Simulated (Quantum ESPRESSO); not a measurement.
# Thickness dependence of 2H-MoSSe, part 6 of 8

Aim: screening, gap and ionisation potential of 2H-MoSSe against the number of layers.

Quantum ESPRESSO 7.5; plane-wave DFT, PBE, GBRV ultrasoft pseudopotentials.

So far. Step 8 (Band structure, 1 layer: no field): Along this path the valence top lies at K and the conduction bottom at K. Step 12 (Bands along a path, 1 layer: spin-orbit coupling): Along this path the valence top lies at K and the conduction bottom at K.

### 13. Variable-cell relaxation, 2 layers

Level of this step: plane-wave DFT, PBE-D3(BJ), GBRV ultrasoft pseudopotentials (Quantum ESPRESSO 7.5).

System of this step: 2H-MoSSe, 2 layers, AA' stacking. The cell holds 6 atoms: 2 Se, 2 Mo and 2 S. Cell: a = 3.250 Å, b = 3.250 Å, c = 27.086 Å, α = 90.0°, β = 90.0°, γ = 120.0°. It derives from MoSSe. Vacuum lies along c.

Contents of n2.relax.in:

```
&control
  prefix = 'n2.relax'
  outdir = './out'
  pseudo_dir = './pseudo'
  nstep = 50
  forc_conv_thr = 0.0004
  calculation = 'vc-relax'
  etot_conv_thr = 1e-06
/
&system
  ibrav = 0
  nat = 6
  ntyp = 3
  ecutwfc = 50
  ecutrho = 250
  vdw_corr = 'grimme-d3'
  dftd3_version = 4
  occupations = 'smearing'
  smearing = 'fd'
  degauss = 0.004
/
&electrons
  conv_thr = 1e-09
  mixing_beta = 0.4
  electron_maxstep = 120
  mixing_mode = 'plain'
/
&ions
/
&cell
  cell_dofree = '2Dxy'
  press_conv_thr = 0.3
/
ATOMIC_SPECIES
  Se  78.9710  se_pbe_v1.uspp.F.UPF
  Mo  95.9500  mo_pbe_v1.uspp.F.UPF
  S   32.0600  s_pbe_v1.4.uspp.F.UPF
CELL_PARAMETERS angstrom
  3.25000000000000 0.00000000000000 0.00000000000000
  -1.62500000000000 2.81458256229943 0.00000000000000
  0.00000000000000 0.00000000000000 27.08614275648262
ATOMIC_POSITIONS crystal
  Se  0.333333333333 0.666666666667 0.313813601162
  Mo  0.000000000000 0.000000000000 0.380579307982
  S   0.333333333333 0.666666666667 0.439083242127
  Se  0.000000000000 0.000000000000 0.560916757873
  Mo  0.333333333333 0.666666666667 0.627682464693
  S   0.000000000000 0.000000000000 0.686186398838
K_POINTS automatic
  12 12 1 0 0 0
```

The run is started by

```console
$ OMP_NUM_THREADS=1 mpirun -n 4 pw.x -nk 4 -in n2.relax.in > n2.relax.out
```

Output:

```text
[banner, memory and clock lines left out]
Program PWSCF v.7.5 starts

          URL

     Message from routine setup:
     using ibrav=0 with symmetry is DISCOURAGED, use correct ibrav instead

     G-vector sticks info

     bravais-lattice index     =            0
     lattice parameter (alat)  =       6.1416  a.u.
     unit-cell volume          =    1672.0187 (a.u.)^3
     number of atoms/cell      =            6
     number of atomic types    =            3
     number of electrons       =        52.00
     number of Kohn-Sham states=           31
     kinetic-energy cutoff     =      50.0000  Ry
     charge density cutoff     =     250.0000  Ry
     scf convergence threshold =      1.0E-09
     mixing beta               =       0.4000
     number of iterations used =            8  plain     mixing
     energy convergence thresh.=      1.0E-06
     force convergence thresh. =      4.0E-04
     press convergence thresh. =      3.0E-01
     Exchange-correlation=  SLA  PW   PBX  PBC
                           (   1   4   3   4   0   0   0)
     nstep                     =           50

     celldm(1)=   6.141610  celldm(2)=   0.000000  celldm(3)=   0.000000
     celldm(4)=   0.000000  celldm(5)=   0.000000  celldm(6)=   0.000000

     crystal axes: (cart. coord. in units of alat)
               a(1) = (   1.000000   0.000000   0.000000 )
               a(2) = (  -0.500000   0.866025   0.000000 )
               a(3) = (   0.000000   0.000000   8.334198 )

     reciprocal axes: (cart. coord. in units 2 pi/alat)
               b(1) = (  1.000000  0.577350 -0.000000 )
               b(2) = (  0.000000  1.154701  0.000000 )
               b(3) = (  0.000000 -0.000000  0.119988 )

     PseudoPot. # 1 for Se read from file:
     ./pseudo/se_pbe_v1.uspp.F.UPF
     Pseudo is Ultrasoft + core correction, Zval =  6.0
     Generated by new atomic code, or converted to UPF format
     Using radial grid of  877 points,  6 beta functions with:
                l(1) =   0
                l(2) =   0
                l(3) =   1
                l(4) =   1
                l(5) =   2
                l(6) =   2
     Q(r) pseudized with  8 coefficients,  rinner =    1.300   1.300   1.300
                                                       1.300   1.300

     PseudoPot. # 2 for Mo read from file:
     ./pseudo/mo_pbe_v1.uspp.F.UPF
     Pseudo is Ultrasoft + core correction, Zval = 14.0
     Generated by new atomic code, or converted to UPF format
     Using radial grid of  889 points,  6 beta functions with:
                l(1) =   0
                l(2) =   0
                l(3) =   1
                l(4) =   1
                l(5) =   2
                l(6) =   2
     Q(r) pseudized with  6 coefficients,  rinner =    1.000   1.000   1.000
                                                       1.000   1.000

     PseudoPot. # 3 for S  read from file:
     ./pseudo/s_pbe_v1.4.uspp.F.UPF
     Pseudo is Ultrasoft + core correction, Zval =  6.0
     Generated by new atomic code, or converted to UPF format
     Using radial grid of  907 points,  6 beta functions with:
                l(1) =   0
                l(2) =   0
                l(3) =   1
                l(4) =   1
                l(5) =   2
                l(6) =   2
     Q(r) pseudized with  8 coefficients,  rinner =    1.300   1.300   1.300
                                                       1.300   1.300

     atomic species   valence    mass     pseudopotential
     Se                6.00    78.97100     Se( 1.00)
     Mo               14.00    95.95000     Mo( 1.00)
     S                 6.00    32.06000     S ( 1.00)

      6 Sym. Ops. (no inversion) found

   Cartesian axes

     site n.     atom                  positions (alat units)
         1        Se     tau(   1) = (  -0.0000000   0.5773503   2.6153846  )
         2        Mo     tau(   2) = (   0.0000000   0.0000000   3.1718232  )
         3        S      tau(   3) = (  -0.0000000   0.5773503   3.6594066  )
         4        Se     tau(   4) = (   0.0000000   0.0000000   4.6747912  )
         5        Mo     tau(   5) = (  -0.0000000   0.5773503   5.2312298  )
         6        S      tau(   6) = (   0.0000000   0.0000000   5.7188132  )

     DFT-D3 Dispersion Correction (3-body terms):
       Reference C6 values for interpolation:

         atom   Coordination number   C6
         S          0.000           268.01
         S          0.995           261.99
         S          1.990           251.62
         Se         0.000           427.35
         Se         0.990           427.57
         Se         1.981           421.05
         Mo         0.000          1691.79
         Mo         1.942          1004.01
         Mo        11.056           674.22

       Values used:

         atom   Coordination number  R0_AB[au]  C6      C8
         Se         4.067            3.332    421.05  29958.36
         Mo         9.356            3.547    674.22  77634.20
         S          3.527            3.128    251.62  12327.25
         Se         4.128            3.332    421.05  29958.36
         Mo         9.353            3.547    674.22  77634.20
         S          3.469            3.128    251.62  12327.25

         Molecular C6 ( Ry / a.u.^6 ) =     15532.08

     number of k points=    19  Fermi-Dirac smearing, width (Ry)=  0.0040
                       cart. coord. in units 2pi/alat
        k(    1) = (   0.0000000   0.0000000   0.0000000), wk =   0.0138889
        k(    2) = (   0.0000000   0.0962250   0.0000000), wk =   0.0833333
        k(    3) = (   0.0000000   0.1924501   0.0000000), wk =   0.0833333
        k(    4) = (   0.0000000   0.2886751   0.0000000), wk =   0.0833333
        k(    5) = (   0.0000000   0.3849002   0.0000000), wk =   0.0833333
        k(    6) = (   0.0000000   0.4811252   0.0000000), wk =   0.0833333
        k(    7) = (   0.0000000  -0.5773503   0.0000000), wk =   0.0416667
        k(    8) = (   0.0833333   0.1443376   0.0000000), wk =   0.0833333
        k(    9) = (   0.0833333   0.2405626   0.0000000), wk =   0.1666667
        k(   10) = (   0.0833333   0.3367877   0.0000000), wk =   0.1666667
        k(   11) = (   0.0833333   0.4330127   0.0000000), wk =   0.1666667
        k(   12) = (   0.0833333   0.5292377   0.0000000), wk =   0.1666667
        k(   13) = (   0.1666667   0.2886751   0.0000000), wk =   0.0833333
        k(   14) = (   0.1666667   0.3849002   0.0000000), wk =   0.1666667
        k(   15) = (   0.1666667   0.4811252   0.0000000), wk =   0.1666667
        k(   16) = (   0.1666667   0.5773503   0.0000000), wk =   0.0833333
[...]
-59.3386 -58.7711 -33.4941 -33.4677 -33.3702 -32.9263 -32.8990 -32.8024
   -11.7718 -11.2564 -10.9689 -10.4080  -3.4073  -2.7352  -2.3860  -2.1141
    -1.8429  -1.5477  -1.4399  -0.9715  -0.3416   0.2169   0.3327   0.8485
     0.8969   1.4275   3.1839   3.7297   3.8143   4.2507   4.5223

          k = 0.1676 0.3870 0.0000 ( 10023 PWs)   bands (ev):

   -59.3320 -58.7645 -33.5482 -33.4535 -33.4003 -32.9803 -32.8847 -32.8325
   -11.3287 -10.8823 -10.6961 -10.2036  -3.5631  -2.9818  -2.7943  -2.3665
    -2.1620  -1.9076  -1.5193  -1.1052  -0.6758  -0.1235   0.1005   0.6418
     0.8682   1.4235   3.2948   3.8785   3.8939   4.4321   4.5463

          k = 0.1676 0.4837 0.0000 (  9999 PWs)   bands (ev):

   -59.3271 -58.7596 -33.5865 -33.4430 -33.4233 -33.0186 -32.8743 -32.8555
   -10.9626 -10.6542 -10.3940 -10.0345  -3.8217  -3.3675  -3.2291  -2.7766
    -2.3295  -1.8503  -1.5569  -1.1057  -0.8225  -0.3310  -0.1874   0.3270
     1.0560   1.6237   3.5073   4.0047   4.1558   4.5220   4.8029

          k = 0.1676 0.5804 0.0000 (  9991 PWs)   bands (ev):

   -59.3254 -58.7578 -33.6002 -33.4392 -33.4319 -33.0323 -32.8705 -32.8641
   -10.8182 -10.5753 -10.2637  -9.9657  -3.9434  -3.5478  -3.3670  -2.9469
    -2.4209  -1.8587  -1.5604  -1.0674  -0.8297  -0.4676  -0.2293   0.1687
     1.2064   1.7816   3.4750   4.0352   4.3123   4.6688   4.9272

          k = 0.2513 0.4353 0.0000 ( 10015 PWs)   bands (ev):

   -59.3272 -58.7596 -33.5678 -33.4430 -33.4425 -32.9999 -32.8747 -32.8743
   -10.9705 -10.6539 -10.3990 -10.0319  -3.6025  -3.3382  -3.0300  -2.7414
    -2.1412  -1.9080  -1.4936  -1.3717  -1.0866  -0.8148  -0.1753   0.4096
     1.0261   1.5905   3.4465   3.9661   4.1214   4.4082   4.7733

          k = 0.2513 0.5321 0.0000 ( 10005 PWs)   bands (ev):

   -59.3243 -58.7568 -33.5718 -33.4741 -33.4370 -33.0039 -32.9063 -32.8683
   -10.7482 -10.5278 -10.1965  -9.9199  -3.6805  -3.5147  -3.1234  -2.9186
    -2.3050  -1.8283  -1.7671  -1.5334  -1.1071  -0.9918  -0.4606   0.1133
     1.2885   1.8596   3.2761   3.8399   4.3069   4.5600   5.0553

          k = 0.3351 0.5804 0.0000 (  9987 PWs)   bands (ev):

   -59.3233 -58.7558 -33.5485 -33.5107 -33.4348 -32.9805 -32.9428 -32.8661
   -10.6689 -10.4794 -10.1221  -9.8744  -3.7951  -3.2161  -3.1441  -2.6257
    -2.5930  -2.0177  -2.0026  -1.6856  -1.2636  -0.9883  -0.5256  -0.0541
     1.4502   2.0200   3.0683   3.6390   4.2045   4.8232   4.9713

     the Fermi energy is     2.6343 ev

!    total energy              =    -414.58384639 Ry
     estimated scf accuracy    <          8.9E-11 Ry
     smearing contrib. (-TS)   =      -0.00000126 Ry
     internal energy E=F+TS    =    -414.58384514 Ry

     The total energy is F=E-TS. E is the sum of the following terms:
     one-electron contribution =   -3071.80779424 Ry
     hartree contribution      =    1542.11750380 Ry
     xc contribution           =    -115.16429982 Ry
     ewald contribution        =    1230.43401673 Ry
     DFT-D3 Dispersion         =      -0.16327161 Ry

     convergence has been achieved in  15 iterations

     negative rho (up, down):  3.037E-03 0.000E+00

     Forces acting on atoms (cartesian axes, Ry/au):

     atom    1 type  1   force =     0.00000000    0.00000000   -0.00532897
     atom    2 type  2   force =     0.00000000    0.00000000    0.00403778
     atom    3 type  3   force =     0.00000000   -0.00000000    0.00178309
     atom    4 type  1   force =    -0.00000000    0.00000000   -0.00544670
     atom    5 type  2   force =     0.00000000    0.00000000    0.00348102
     atom    6 type  3   force =    -0.00000000    0.00000000    0.00147378

     Total force =     0.009583     Total SCF correction =     0.000056

     Computing stress (Cartesian axis) and pressure

     negative rho (up, down):  3.037E-03 0.000E+00
          total   stress  (Ry/bohr**3)                   (kbar)     P=       -1.94
  -0.00003027  -0.00000000  -0.00000000           -4.45       -0.00       -0.00
   0.00000000  -0.00003027   0.00000000            0.00       -4.45        0.00
   0.00000000   0.00000000   0.00002095            0.00        0.00        3.08

     Energy error            =      4.4E-04 Ry
     Gradient error          =      5.4E-03 Ry/Bohr
     Cell gradient error     =      4.5E+00 kbar

     number of scf cycles    =  16
     number of bfgs steps    =  15

     enthalpy           old  =    -414.5834107573 Ry
     enthalpy           new  =    -414.5838463941 Ry

     CASE: enthalpy          _new < enthalpy          _old

     new trust radius        =       0.0325168582 bohr
     new conv_thr            =       0.0000000001 Ry

     new unit-cell volume =   1648.72260 a.u.^3 (   244.31548 Ang^3 )
     density =      2.81358 g/cm^3

CELL_PARAMETERS (angstrom)
   3.227279632   0.000000000   0.000000000
  -1.613639816   2.794906146   0.000000000
   0.000000000   0.000000000  27.086142756

ATOMIC_POSITIONS (crystal)
Se               0.3333333333        0.6666666667        0.3253805884
Mo              -0.0000000000       -0.0000000000        0.3880686110
S                0.3333333333        0.6666666667        0.4444371583
Se              -0.0000000000       -0.0000000000        0.5561976830
Mo               0.3333333333        0.6666666667        0.6188907979
S               -0.0000000000       -0.0000000000        0.6752869341

     XML data file
     NEW-OLD atomic charge density approx. for the potential
     New effective cutoffs (rho, wfc):  253.11   50.69

     negative rho (up, down):  2.873E-03 0.000E+00

     per-process dynamical memory:   126.8 Mb

     Self-consistent Calculation

     iteration #  1     ecut=    50.00 Ry     beta= 0.40
     Davidson diagonalization with overlap
     ethr =  1.00E-06,  avg # of iterations =  7.9

     negative rho (up, down):  2.874E-03 0.000E+00

     total energy              =    -414.58400260 Ry
     estimated scf accuracy    <       0.00018444 Ry

     iteration #  2     ecut=    50.00 Ry     beta= 0.40
     Davidson diagonalization with overlap
     ethr =  3.55E-07,  avg # of iterations =  4.9

     negative rho (up, down):  2.875E-03 0.000E+00

     total energy              =    -414.58396085 Ry
     estimated scf accuracy    <       0.00105056 Ry

     iteration #  3     ecut=    50.00 Ry     beta= 0.40
     Davidson diagonalization with overlap
     ethr =  3.55E-07,  avg # of iterations =  4.5

     negative rho (up, down):  2.874E-03 0.000E+00

     total energy              =    -414.58406352 Ry
     estimated scf accuracy    <       0.00003236 Ry

     iteration #  4     ecut=    50.00 Ry     beta= 0.40
     Davidson diagonalization with overlap
     ethr =  6.22E-08,  avg # of iterations =  4.2

     negative rho (up, down):  2.875E-03 0.000E+00

     total energy              =    -414.58406577 Ry
     estimated scf accuracy    <       0.00003694 Ry

     iteration #  5     ecut=    50.00 Ry     beta= 0.40
     Davidson diagonalization with overlap
     ethr =  6.22E-08,  avg # of iterations =  3.4

     negative rho (up, down):  2.875E-03 0.000E+00

     total energy              =    -414.58406939 Ry
     estimated scf accuracy    <       0.00000303 Ry

     iteration #  6     ecut=    50.00 Ry     beta= 0.40
     Davidson diagonalization with overlap
     ethr =  5.82E-09,  avg # of iterations =  4.9

     negative rho (up, down):  2.876E-03 0.000E+00

     total energy              =    -414.58407059 Ry
     estimated scf accuracy    <       0.00000185 Ry

     iteration #  7     ecut=    50.00 Ry     beta= 0.40
     Davidson diagonalization with overlap
     ethr =  3.56E-09,  avg # of iterations =  2.3

     negative rho (up, down):  2.876E-03 0.000E+00

     total energy              =    -414.58407069 Ry
     estimated scf accuracy    <       0.00000059 Ry

     iteration #  8     ecut=    50.00 Ry     beta= 0.40
     Davidson diagonalization with overlap
     ethr =  1.13E-09,  avg # of iterations =  2.8

     negative rho (up, down):  2.876E-03 0.000E+00

     total energy              =    -414.58407076 Ry
     estima
```

The job ended after 22 min (4 MPI ranks of Arm Neoverse V1, shared host; peak memory 1 GiB; 90 min of CPU time).

Step by step:

| step | energy less that of the first step (eV) | largest force (eV/Å) | volume (Å³) |
| --- | --- | --- | --- |
| 1 | 0.0000 | 1.5486 | 247.77 |
| 2 | -0.1629 | 0.9806 | 245.22 |
| 3 | -0.2543 | 0.3199 | 242.50 |
| 4 | -0.2631 | 0.0676 | 241.47 |
| 5 | -0.2634 | 0.0490 | 241.65 |
| 6 | -0.2638 | 0.0559 | 241.86 |
| 7 | -0.2643 | 0.0606 | 242.13 |
| 8 | -0.2649 | 0.0663 | 242.48 |
| 9 | -0.2655 | 0.0667 | 242.93 |
| 10 | -0.2662 | 0.0648 | 243.44 |
| 11 | -0.2671 | 0.0747 | 243.96 |
| 12 | -0.2683 | 0.0859 | 244.33 |
| 13 | -0.2704 | 0.1106 | 244.71 |
| 14 | -0.2738 | 0.1348 | 245.06 |
| 15 | -0.2790 | 0.1509 | 245.27 |
| 16 | -0.2849 | 0.1400 | 245.14 |
| 17 | -0.2880 | 0.1078 | 244.32 |
| 18 | -0.2907 | 0.0226 | 242.59 |
| 19 | -0.2908 | 0.0112 | 242.62 |
| 20 | -0.2908 | 0.0012 | 242.66 |
| 21 | -0.2905 | 0.0015 | 242.66 |

| cell as run | before | after | change |
| --- | --- | --- | --- |
| a (Å) | 3.250 | 3.216 | -1.0 % |
| b (Å) | 3.250 | 3.216 | -1.0 % |

The atoms that moved most (Å, along periodic axes as changes of fractional coordinates times the final cell, across vacuum about the mean position):

| atom | dx | dy | dz | length |
| --- | --- | --- | --- | --- |
| Se1 | 0.000 | 0.000 | 0.293 | 0.293 |
| S6 | 0.000 | 0.000 | -0.277 | 0.277 |
| Mo5 | 0.000 | 0.000 | -0.225 | 0.225 |
| Mo2 | 0.000 | 0.000 | 0.194 | 0.194 |
| S3 | 0.000 | 0.000 | 0.141 | 0.141 |
| Se4 | 0.000 | 0.000 | -0.125 | 0.125 |

The relaxed structure:

```xyz
6
Lattice="3.2163 0.0000 0.0000 -1.6082 2.7854 0.0000 0.0000 0.0000 27.0861" Properties=species:S:1:pos:R:3
Se    0.0000    1.8569    8.7934
Mo    0.0000    0.0000   10.5022
S     0.0000    1.8569   12.0338
Se    0.0000    0.0000   15.0676
Mo    0.0000    1.8569   16.7765
S     0.0000    0.0000   18.3088
```

 The last row is no step: it is a fresh SCF in the final cell with a new plane-wave basis, +0 meV from the row before.

This step gave:

```
free energy  : -5640.7062 eV
Fermi energy : 2.704 eV
```

(Continued in part 7 of 8.)

[Logs are printed without paths, hosts, clocks, repeated set-up lines and the standing remarks that a program may print on its own settings, such as how far it seeks lower states.]

[Hosts, paths, dates, database ids (printed as entryN), source tags and the programs' standing remarks are cut or masked in the printed files.]

[Maps of the electrostatic potential energy from the unnamed code leave out the sawtooth potential of an applied field or a dipole correction, so their vacuum need not be flat; planar profiles and work functions include it.]
